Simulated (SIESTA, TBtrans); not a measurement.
# Green-function transport: 5 atomic layers of CdS(001), S-terminated, between Ag(100) leads (relaxed at zero bias, lead layers held), first of a series, part 3 of 4

Aim: the trend of the conductance over a series that starts from 5 atomic layers of CdS(001), S-terminated, between Ag(100) leads (relaxed at zero bias, lead layers held). The current runs along the third cell vector; the first and last atoms are layers of the leads.

SIESTA 5.4.2 and TBtrans 5.4.2; PBE, numerical atomic orbitals (DZP), PseudoDojo norm-conserving files converted to PSML; Green functions with half-infinite leads (the session's first sound run).

So far. Step 3 (One principal layer of the lead): SIESTA lists orbital radii in bohr. The longest on the lead's atoms, 6.90 bohr, is 3.65 Å, so two such orbitals overlap up to 7.30 Å; the nearest atoms of layers two apart are 10.58 Å apart. The projectors of the pseudopotentials let the Hamiltonian reach a little farther than the overlap. Step 4 (Self-consistent junction, 0 V, 31 atoms, case layers 5): This run is periodic; the leads' self-energies come in only at the next step.

**5. Transmission at zero bias, 31 atoms, case layers 5**

This step: PBE, numerical atomic orbitals (DZP), PseudoDojo norm-conserving files converted to PSML; Hamiltonian of the periodic cell between leads' self-energies (TBtrans 5.4.2).

T(E) comes from the Green function of the saved Hamiltonian with both leads attached, energy by energy.

The input, TBT.fdf:

```
TS.Voltage 0 eV
TBT.HS DEV.TSHS
%block TBT.k
  12 0 0 0.0
  0 12 0 0.0
  0 0 1 0.0
%endblock TBT.k
%block TBT.Contour.line
  from -1.02 eV to 1.02 eV
  delta 0.04 eV
  method mid-rule
%endblock TBT.Contour.line
TBT.T.Bulk true
TBT.DOS.Gf true
TBT.T.Eig 0
TBT.Elecs.Eta 0.0001 eV
%include DEV.fdf
```

Command:

```
> OMP_NUM_THREADS=1 mpirun -n 4 tbtrans TBT.fdf > s0.tbt0.out
```

The log of the run:

```text
[set-up: chosen lines alone; mixer, timer, moment and ruler lines and repeats of a warning are left out throughout]
                           *  WELCOME TO TBtrans  *
reinit: Reading from file TBT.fdf
reinit: System Label: DEV
tbt: Number of transport k-points = 74
tbt: Electronic temperature (reference)             =  300.0000 K
tbt: No applied bias
tbt:           >> Electrodes <<
tbt: >> Left
tbt:   Chemical shift                               =    0.000000 eV
tbt:   Electronic temperature                       =  300.000000 K
tbt:   Electrode self-energy imaginary Eta          =  0.1000E-03 eV
tbt: >> Right
tbt:   Chemical shift                               =    0.000000 eV
tbt:   Electronic temperature                       =  300.000000 K
tbt:   Electrode self-energy imaginary Eta          =  0.1000E-03 eV
ts:              >> TBtrans contour <<
 Left principal cell is perfect!
 Right principal cell is perfect!
Region (15): [A]-device
  [ 9 -- 23 ]
  [ 1 -- 8 ]
  [ 9 -- 14 ]
  [ 24 -- 31 ]
  [ 17 -- 23 ]
Region (3): [TRI] device region
tbt: [memory] sum of electrode and sparse: 10.965 MB
tbt: Estimated file size of DEV.TBT.nc: 8.273 MB
[...]
Currents (ensure entire Fermi function window):
Left -> Right, V [V] / I [A]:  0.00000     V /  0.00000     A
Left -> Right, V [V] / P [W]:  0.00000     V /  0.00000     W
```

It took 4.5 min on 4 MPI ranks of Intel Xeon Gold 6455B (Sapphire Rapids), shared host; peak memory 0.24 GiB.

Numbers from this step:

* transmission at the Fermi level: 0.03624
* open channels of the lead: 1.840
* conductance: 0.03629 G₀
* conductance per area: 1.63e13 S/m²

One spin. Table of transmission by energy, zero at the Fermi level:

| energy (eV) | transmission |
| --- | --- |
| -1.000 | 0.0879 |
| -0.920 | 0.0702 |
| -0.800 | 0.0533 |
| -0.720 | 0.0486 |
| -0.600 | 0.0435 |
| -0.520 | 0.0412 |
| -0.440 | 0.0394 |
| -0.320 | 0.0375 |
| -0.240 | 0.0367 |
| -0.160 | 0.0363 |
| -0.040 | 0.0361 |
| 0.000 | 0.0362 |
| 0.040 | 0.0364 |
| 0.160 | 0.0373 |
| 0.240 | 0.0398 |
| 0.320 | 0.0422 |
| 0.440 | 0.0476 |
| 0.520 | 0.0514 |
| 0.600 | 0.0557 |
| 0.720 | 0.0636 |
| 0.800 | 0.0703 |
| 0.920 | 0.0832 |
| 1.000 | 0.0939 |

At the mean Fermi level; k in fractions of b1, b2. Transmission by k, the first 40 of 74 rows:

| k1 | k2 | weight | t |
| --- | --- | --- | --- |
| -0.4167 | 0 | 0.01389 | 0.09357 |
| -0.3333 | 0 | 0.01389 | 0.09353 |
| -0.25 | 0 | 0.01389 | 0.1069 |
| -0.1667 | 0 | 0.01389 | 0.03318 |
| -0.08333 | 0 | 0.01389 | 0.2113 |
| 0 | 0 | 0.006944 | 0.3712 |
| 0.5 | 0 | 0.006944 | 0.09362 |
| -0.4167 | 0.08333 | 0.01389 | 0.057 |
| -0.3333 | 0.08333 | 0.01389 | 0.0543 |
| -0.25 | 0.08333 | 0.01389 | 0.05532 |
| -0.1667 | 0.08333 | 0.01389 | 0.01201 |
| -0.08333 | 0.08333 | 0.01389 | 0.1083 |
| 0 | 0.08333 | 0.01389 | 0.2116 |
| 0.08333 | 0.08333 | 0.01389 | 0.1083 |
| 0.1667 | 0.08333 | 0.01389 | 0.01201 |
| 0.25 | 0.08333 | 0.01389 | 0.05532 |
| 0.3333 | 0.08333 | 0.01389 | 0.0543 |
| 0.4167 | 0.08333 | 0.01389 | 0.057 |
| 0.5 | 0.08333 | 0.01389 | 0.0587 |
| -0.4167 | 0.1667 | 0.01389 | 0.01265 |
| -0.3333 | 0.1667 | 0.01389 | 0.01141 |
| -0.25 | 0.1667 | 0.01389 | 0.007837 |
| -0.1667 | 0.1667 | 0.01389 | 2.29e-4 |
| -0.08333 | 0.1667 | 0.01389 | 0.01209 |
| 0 | 0.1667 | 0.01389 | 0.0335 |
| 0.08333 | 0.1667 | 0.01389 | 0.01209 |
| 0.1667 | 0.1667 | 0.01389 | 2.29e-4 |
| 0.25 | 0.1667 | 0.01389 | 0.007837 |
| 0.3333 | 0.1667 | 0.01389 | 0.01141 |
| 0.4167 | 0.1667 | 0.01389 | 0.01265 |
| 0.5 | 0.1667 | 0.01389 | 0.0142 |
| -0.4167 | 0.25 | 0.01389 | 1.47e-4 |
| -0.3333 | 0.25 | 0.01389 | 8.22e-4 |
| -0.25 | 0.25 | 0.01389 | 1.08e-6 |
| -0.1667 | 0.25 | 0.01389 | 0.007746 |
| -0.08333 | 0.25 | 0.01389 | 0.05364 |
| 0 | 0.25 | 0.01389 | 0.1034 |
| 0.08333 | 0.25 | 0.01389 | 0.05364 |
| 0.1667 | 0.25 | 0.01389 | 0.007746 |
| 0.25 | 0.25 | 0.01389 | 1.08e-6 |

Mulliken DOS an atom, one spin over height of the atomic layer and energy from the Fermi level.

Values in states/eV, 22 rows by 10 columns, each cell a mean:
```
0.115 0.106 0.061 0.047 0.031 0.047 0.060 0.102 0.117 0.122
0.117 0.105 0.060 0.043 0.030 0.043 0.060 0.101 0.116 0.116
0.123 0.106 0.061 0.040 0.029 0.040 0.060 0.100 0.119 0.120
0.127 0.105 0.061 0.037 0.028 0.037 0.061 0.099 0.123 0.128
0.128 0.103 0.062 0.035 0.027 0.035 0.062 0.098 0.127 0.137
0.124 0.102 0.063 0.033 0.027 0.033 0.063 0.098 0.127 0.133
0.132 0.109 0.065 0.033 0.029 0.038 0.072 0.206 0.200 0.141
0.141 0.105 0.065 0.030 0.026 0.030 0.065 0.101 0.138 0.161
0.122 0.099 0.066 0.029 0.026 0.029 0.066 0.095 0.124 0.131
0.117 0.096 0.068 0.028 0.026 0.028 0.068 0.093 0.117 0.113
0.125 0.098 0.070 0.027 0.026 0.027 0.071 0.096 0.126 0.122
0.130 0.098 0.073 0.026 0.027 0.026 0.073 0.096 0.130 0.126
0.132 0.098 0.075 0.026 0.028 0.026 0.076 0.096 0.132 0.128
0.130 0.097 0.078 0.026 0.028 0.026 0.078 0.095 0.128 0.117
0.141 0.101 0.081 0.025 0.030 0.025 0.082 0.099 0.136 0.125
0.142 0.099 0.084 0.025 0.031 0.025 0.085 0.101 0.142 0.149
0.128 0.092 0.088 0.025 0.033 0.025 0.089 0.095 0.134 0.139
0.114 0.089 0.093 0.025 0.036 0.025 0.094 0.089 0.117 0.106
0.111 0.089 0.099 0.026 0.039 0.026 0.100 0.089 0.111 0.100
0.111 0.090 0.108 0.026 0.043 0.026 0.110 0.091 0.111 0.100
0.111 0.099 0.143 0.028 0.049 0.028 0.146 0.100 0.109 0.096
0.120 0.204 0.565 0.039 0.080 0.041 0.626 0.221 0.120 0.103
```
Columns: height of the atomic layer (Å) from 9.29 to 24.6 (not evenly spaced); rows upwards: energy from the Fermi level (eV) from -1 to 1.

One spin. Open channels of the lead against energy, zero at the Fermi level:

| energy (eV) | open channels of the lead |
| --- | --- |
| -1.000 | 1.53 |
| -0.960 | 1.56 |
| -0.880 | 1.56 |
| -0.840 | 1.62 |
| -0.800 | 1.67 |
| -0.720 | 1.67 |
| -0.680 | 1.67 |
| -0.640 | 1.67 |
| -0.560 | 1.70 |
| -0.520 | 1.70 |
| -0.440 | 1.76 |
| -0.400 | 1.76 |
| -0.360 | 1.81 |
| -0.280 | 1.78 |
| -0.240 | 1.78 |
| -0.200 | 1.84 |
| -0.120 | 1.84 |
| -0.080 | 1.84 |
| -0.040 | 1.84 |
| 0.000 | 1.84 |
| 0.040 | 1.84 |
| 0.080 | 1.84 |
| 0.120 | 1.78 |
| 0.200 | 1.81 |
| 0.240 | 1.87 |
| 0.280 | 1.92 |
| 0.360 | 1.98 |
| 0.400 | 1.98 |
| 0.440 | 1.87 |
| 0.520 | 1.92 |
| 0.560 | 1.92 |
| 0.640 | 1.92 |
| 0.680 | 1.92 |
| 0.720 | 1.92 |
| 0.800 | 1.98 |
| 0.840 | 1.98 |
| 0.880 | 1.98 |
| 0.960 | 1.92 |
| 1.000 | 1.92 |

One spin; device region. Table of density of states, device by energy, zero at the Fermi level; read off at these points:

| energy (eV) | density of states, device (states/eV) |
| --- | --- |
| -1.000 | 2.87 |
| -0.960 | 3.32 |
| -0.920 | 1.58 |
| -0.800 | 1.32 |
| -0.720 | 1.30 |
| -0.600 | 1.27 |
| -0.520 | 1.37 |
| -0.440 | 1.54 |
| -0.320 | 1.47 |
| -0.240 | 1.35 |
| -0.160 | 1.40 |
| -0.040 | 1.39 |
| 0.000 | 1.37 |
| 0.040 | 1.36 |
| 0.160 | 1.28 |
| 0.240 | 1.34 |
| 0.320 | 1.52 |
| 0.440 | 2.36 |
| 0.520 | 1.44 |
| 0.600 | 1.41 |
| 0.720 | 1.38 |
| 0.800 | 1.37 |
| 0.920 | 1.35 |
| 1.000 | 1.38 |

The conductance is 0.0363 G0. By hand: With G0 = 2e²/h = 77.48 µS, G = 0.0363 × 77.48 µS = 2.81 µS, a resistance of 356 kΩ a cell. Per area that is a resistance of 0.0612 Ω µm². The largest transmission lies at normal incidence, 0.37.

**6. The junction at zero bias, 35 atoms, case layers 9**

This step: PBE, numerical atomic orbitals (DZP), PseudoDojo norm-conserving files converted to PSML; periodic run of the junction (SIESTA 5.4.2).

System of this step: 9 atomic layers of CdS(001), S-terminated, between Ag(100) leads as built, then relaxed. The cell holds 35 atoms: 26 Ag, 5 S and 4 Cd. Cell: a = 4.150 Å, b = 4.150 Å, c = 39.974 Å, α = 90.0°, β = 90.0°, γ = 90.0°. Regions: left electrode layer, 8 atoms (8 Ag); scattering region, 19 atoms (10 Ag, 5 S and 4 Cd); right electrode layer, 8 atoms (8 Ag). The structure's axis is c.

Changed here: layers 9.

The input, DEV.fdf:

```
SystemLabel DEV
NumberOfAtoms 35
NumberOfSpecies 3
%block ChemicalSpeciesLabel
  1 47 Ag
  2 16 S
  3 48 Cd
%endblock ChemicalSpeciesLabel
LatticeConstant 1.0 Ang
%block LatticeVectors
  4.150000 0.000000 0.000000
  0.000000 4.150000 0.000000
  0.000000 0.000000 39.974272
%endblock LatticeVectors
AtomicCoordinatesFormat Ang
%block AtomicCoordinatesAndAtomicSpecies
  0.000000 0.000000 1.037500 1
  2.075000 2.075000 1.037500 1
  2.075000 0.000000 3.112500 1
  0.000000 2.075000 3.112500 1
  0.000000 0.000000 5.187500 1
  2.075000 2.075000 5.187500 1
  2.075000 0.000000 7.262500 1
  0.000000 2.075000 7.262500 1
  0.000000 -0.000000 9.281590 1
  2.075000 2.075000 9.293218 1
  2.075000 -0.000000 11.262326 1
  0.000000 2.075000 11.463409 1
  0.000000 -0.000000 13.064377 2
  2.075000 0.000000 14.566973 3
  2.075000 2.075000 16.018409 2
  -0.000000 2.075000 17.483379 3
  0.000000 -0.000000 18.949408 2
  2.075000 -0.000000 20.414520 3
  2.075000 2.075000 21.880567 2
  -0.000000 2.075000 23.330271 3
  -0.000000 0.000000 24.835553 2
  2.075000 -0.000000 26.434377 1
  0.000000 2.075000 26.637580 1
  0.000000 -0.000000 28.628013 1
  2.075000 2.075000 28.610908 1
  2.075000 -0.000000 30.661334 1
  -0.000000 2.075000 30.659411 1
  0.000000 0.000000 32.711772 1
  2.075000 2.075000 32.711772 1
  2.075000 0.000000 34.786772 1
  0.000000 2.075000 34.786772 1
  0.000000 0.000000 36.861772 1
  2.075000 2.075000 36.861772 1
  2.075000 0.000000 38.936772 1
  0.000000 2.075000 38.936772 1
%endblock AtomicCoordinatesAndAtomicSpecies
XC.Functional GGA
XC.Authors PBE
PAO.BasisSize DZP
PAO.EnergyShift 0.01 Ry
PAO.SplitNorm 0.15
Mesh.Cutoff 300 Ry
ElectronicTemperature 300 K
Spin non-polarized
MaxSCFIterations 200
SCF.MustConverge true
SCF.DM.Tolerance 0.0001
SCF.H.Tolerance 0.001 eV
SCF.Mixer.Method Pulay
SCF.Mixer.Weight 0.05
SCF.Mixer.History 10
WriteMullikenPop 1
%block kgrid.MonkhorstPack
  6 0 0 0.0
  0 6 0 0.0
  0 0 2 0.0
%endblock kgrid.MonkhorstPack
%block TS.Elecs
  Left
  Right
%endblock TS.Elecs
%block TS.Elec.Left
  HS ELEC.TSHS
  DM-init bulk
  chemical-potential Left
  semi-inf-direction -A3
  electrode-position 1
  bulk true
  Eta 0.0001 eV
  Out-of-core true
  tbt.Out-of-core false
%endblock TS.Elec.Left
%block TS.Elec.Right
  HS ELEC.TSHS
  DM-init bulk
  chemical-potential Right
  semi-inf-direction +A3
  electrode-position end -1
  bulk true
  Eta 0.0001 eV
  Out-of-core true
  tbt.Out-of-core false
%endblock TS.Elec.Right
%block TS.ChemPots
  Left
  Right
%endblock TS.ChemPots
%block TS.ChemPot.Left
  mu V/2
  contour.eq
    begin
      C-Left
      T-Left
    end
%endblock TS.ChemPot.Left
%block TS.Contour.C-Left
  part circle
  from -130.0 eV + V/2 to -10 kT + V/2
  points 40
  method g-legendre
%endblock TS.Contour.C-Left
%block TS.Contour.T-Left
  part tail
  from prev to inf
  points 10
  method g-fermi
%endblock TS.Contour.T-Left
%block TS.ChemPot.Right
  mu -V/2
  contour.eq
    begin
      C-Right
      T-Right
    end
%endblock TS.ChemPot.Right
%block TS.Contour.C-Right
  part circle
  from -130.0 eV - V/2 to -10 kT - V/2
  points 40
  method g-legendre
%endblock TS.Contour.C-Right
%block TS.Contour.T-Right
  part tail
  from prev to inf
  points 10
  method g-fermi
%endblock TS.Contour.T-Right
TS.Elecs.Neglect.Principal true
TS.Contours.Eq.Pole 2.5 eV
%block TS.Contours.nEq
  neq
%endblock TS.Contours.nEq
%block TS.Contour.nEq.neq
  part line
  from -|V|/2 - 5 kT to |V|/2 + 5 kT
  delta 0.02 eV
  method mid-rule
%endblock TS.Contour.nEq.neq
Diag.ParallelOverK true
SaveElectrostaticPotential true
DM.UseSaveDM true
SolutionMethod diagon
TS.HS.Save true
```

Command:

```
> OMP_NUM_THREADS=1 mpirun -n 4 siesta DEV.fdf > s1.scf0.out
```

The log of the run:

```text
[...]
initatomlists: Number of atoms, orbitals, and projectors:     35   635   630
siesta: k-grid: Number of k-points = 46
Attempting to read DM from file... Failed...
InitMesh: MESH = 48 x 48 x 432 = 995328
[...]
iscf     Eharris(eV)        E_KS(eV)     FreeEng(eV)     dDmax    Ef(eV) dHmax(eV)
[...]
scf:   23  -130228.067894  -130228.067892  -130228.080774  0.000170 -2.432103  0.004651
   scf:   24  -130228.067895  -130228.067894  -130228.080776  0.000160 -2.432422  0.001495
   scf:   25  -130228.067895  -130228.067895  -130228.080777  0.000052 -2.432514  0.001180
   scf:   26  -130228.067896  -130228.067895  -130228.080777  0.000089 -2.432638  0.000653
[...]
SCF Convergence by DM+H criterion
max |DM_out - DM_in|         :     0.0000890040
max |H_out - H_in|      (eV) :     0.0006525274
SCF cycle converged after 26 iterations
siesta:         Total = -130228.067895
siesta:         Fermi =      -2.432638
Job completed
```

Run time: 4.4 min. Hardware: 4 MPI ranks; peak memory 1.4 GiB.

This step gave:

```
free energy  : -130228.0808 eV
Fermi energy : -2.433 eV
orbitals     : 635
lead step    : -0.02200 eV
```

Counted from each run's Fermi level, the end layer's on-site energies lie 0.022 eV from those of the bulk electrode, a small step on average.

**7. T(E) at 0 V, 35 atoms, case layers 9**

This step: PBE, numerical atomic orbitals (DZP), PseudoDojo norm-conserving files converted to PSML; Hamiltonian of the periodic cell between leads' self-energies (TBtrans 5.4.2).

TBT.fdf is that of step 5.

Command:

```
> OMP_NUM_THREADS=1 mpirun -n 4 tbtrans TBT.fdf > s1.tbt0.out
```

The log of the run:

```text
[set-up: chosen lines alone; mixer, timer, moment and ruler lines and repeats of a warning are left out throughout]
                           *  WELCOME TO TBtrans  *
reinit: Reading from file TBT.fdf
reinit: System Label: DEV
tbt: Number of transport k-points = 74
tbt: Electronic temperature (reference)             =  300.0000 K
tbt: No applied bias
tbt:           >> Electrodes <<
tbt: >> Left
tbt:   Chemical shift                               =    0.000000 eV
tbt:   Electronic temperature                       =  300.000000 K
[...]
tbt:   Electronic temperature                       =  300.000000 K
tbt:   Electrode self-energy imaginary Eta          =  0.1000E-03 eV
ts:              >> TBtrans contour <<
 Left principal cell is perfect!
 Right principal cell is perfect!
Region (19): [A]-device
  [ 9 -- 27 ]
  [ 1 -- 8 ]
  [ 9 -- 14 ]
  [ 28 -- 35 ]
  [ 21 -- 27 ]
Region (4): [TRI] device region
tbt: [memory] sum of electrode and sparse: 11.451 MB
tbt: Estimated file size of DEV.TBT.nc: 9.194 MB
[...]
Currents (ensure entire Fermi function window):
Left -> Right, V [V] / I [A]:  0.00000     V /  0.00000     A
Left -> Right, V [V] / P [W]:  0.00000     V /  0.00000     W
```

Wall time 4.5 min (4 MPI ranks); peak memory 0.24 GiB.

One spin. Transmission against energy, zero at the Fermi level:

| energy (eV) | transmission |
| --- | --- |
| -1.000 | 0.00660 |
| -0.920 | 0.00550 |
| -0.880 | 0.00468 |
| -0.800 | 0.00382 |
| -0.720 | 0.00331 |
| -0.640 | 0.00296 |
| -0.600 | 0.00282 |
| -0.520 | 0.00262 |
| -0.440 | 0.00250 |
| -0.360 | 0.00244 |
| -0.320 | 0.00244 |
| -0.240 | 0.00247 |
| -0.160 | 0.00257 |
| -0.120 | 0.00265 |
| -0.040 | 0.00287 |
| 0.000 | 0.00302 |
| 0.040 | 0.00319 |
| 0.120 | 0.00366 |
| 0.160 | 0.00397 |
| 0.240 | 0.00483 |
| 0.320 | 0.00604 |
| 0.360 | 0.00685 |
| 0.440 | 0.00898 |
| 0.520 | 0.0121 |
| 0.600 | 0.0166 |
| 0.640 | 0.0195 |
| 0.720 | 0.0269 |
| 0.800 | 0.0365 |
| 0.880 | 0.0468 |
| 0.920 | 0.0517 |
| 1.000 | 0.0615 |

The conductance is 0.00304 G0, 0.084 times that of the case layers 5. The thermopower is negative, since T(E) rises through the Fermi level. By hand: Mott's formula S = −(π²k²T/3e) d ln T/dE has the factor 7.33 µV/K × eV at 300 K; T(−0.05 eV) = 0.002839 and T(+0.05 eV) = 0.003248 give a slope of 1.34 per eV and S ≈ -9.84 µV/K, against -10.0 from the full integral. Per area that is a resistance of 0.731 Ω µm².

**8. T(E) at 0 V, 39 atoms, case layers 13**

System of this step: 13 atomic layers of CdS(001), S-terminated, between Ag(100) leads as built, then relaxed. The cell holds 39 atoms: 26 Ag, 7 S and 6 Cd. Cell: a = 4.150 Å, b = 4.150 Å, c = 45.978 Å, α = 90.0°, β = 90.0°, γ = 90.0°. Regions: left electrode layer, 8 atoms (8 Ag); scattering region, 23 atoms (10 Ag, 7 S and 6 Cd); right electrode layer, 8 atoms (8 Ag). The structure's axis is c.

Changed here: layers 13. The self-consistent run for this step, of the same form as before, is left out; it ended after 25 cycles.

TBT.fdf is that of step 7.

Command:

```
> OMP_NUM_THREADS=1 mpirun -n 4 tbtrans TBT.fdf > s2.tbt0.out
```

The log of the run:

```text
[set-up: chosen lines alone; mixer, timer, moment and ruler lines and repeats of a warning are left out throughout]
                           *  WELCOME TO TBtrans  *
reinit: Reading from file TBT.fdf
reinit: System Label: DEV
tbt: Number of transport k-points = 74
tbt: Electronic temperature (reference)             =  300.0000 K
tbt: No applied bias
tbt:           >> Electrodes <<
tbt: >> Left
tbt:   Chemical shift                               =    0.000000 eV
tbt:   Electronic temperature                       =  300.000000 K
[...]
tbt:   Electronic temperature                       =  300.000000 K
tbt:   Electrode self-energy imaginary Eta          =  0.1000E-03 eV
ts:              >> TBtrans contour <<
 Left principal cell is perfect!
 Right principal cell is perfect!
Region (23): [A]-device
  [ 9 -- 31 ]
  [ 1 -- 8 ]
  [ 9 -- 14 ]
  [ 32 -- 39 ]
  [ 25 -- 31 ]
Region (5): [TRI] device region
tbt: [memory] sum of electrode and sparse: 11.965 MB
tbt: Estimated file size of DEV.TBT.nc: 10.116 MB
[...]
Currents (ensure entire Fermi function window):
Left -> Right, V [V] / I [A]:  0.00000     V /  0.00000     A
Left -> Right, V [V] / P [W]:  0.00000     V /  0.00000     W
```

The job ended after 4.4 min (4 MPI ranks; peak memory 0.25 GiB).

One spin. Table of transmission by energy, zero at the Fermi level:

energy (eV), transmission and a bar:
```
   -1.000     0.0010 
   -0.960     0.0009 
   -0.880     0.0007 
   -0.840     0.0006 
   -0.800     0.0006 
   -0.720     0.0005 
   -0.680     0.0005 
   -0.640     0.0004 
   -0.560     0.0004 
   -0.520     0.0004 
   -0.440     0.0004 
   -0.400     0.0004 
   -0.360     0.0004 
   -0.280     0.0005 
   -0.240     0.0005 
   -0.200     0.0006 
   -0.120     0.0007 
   -0.080     0.0008 
   -0.040     0.0009 
    0.000     0.0011 
    0.040     0.0013 #
    0.080     0.0016 #
    0.120     0.0019 #
    0.200     0.0032 ##
    0.240     0.0041 ###
    0.280     0.0054 ###
    0.360     0.0086 ######
    0.400     0.0102 #######
    0.440     0.0120 ########
    0.520     0.0185 ############
    0.560     0.0248 #################
    0.640     0.0335 ######################
    0.680     0.0315 #####################
    0.720     0.0300 ####################
    0.800     0.0416 ############################
    0.840     0.0448 ##############################
    0.880     0.0386 ##########################
    0.960     0.0341 #######################
    1.000     0.0395 ##########################
```

The conductance is 0.00112 G0, 0.031 times that of the case layers 5. The thermopower is negative, since T(E) rises through the Fermi level. A single transverse k-point gives 74 % of T at the Fermi level, so the value hangs on the mesh. Per area that is a resistance of 1.99 Ω µm².

(Continued in part 4 of 4.)

[Logs are printed without paths, hosts, clocks, repeated set-up lines and the standing remarks that a program may print on its own settings, such as how far it seeks lower states.]

[Hosts, paths, dates, database ids (printed as entryN), source tags and the programs' standing remarks are cut or masked in the printed files.]

[The hand estimate by Mott's formula is printed only where it lies within 25 % of the full integral.]
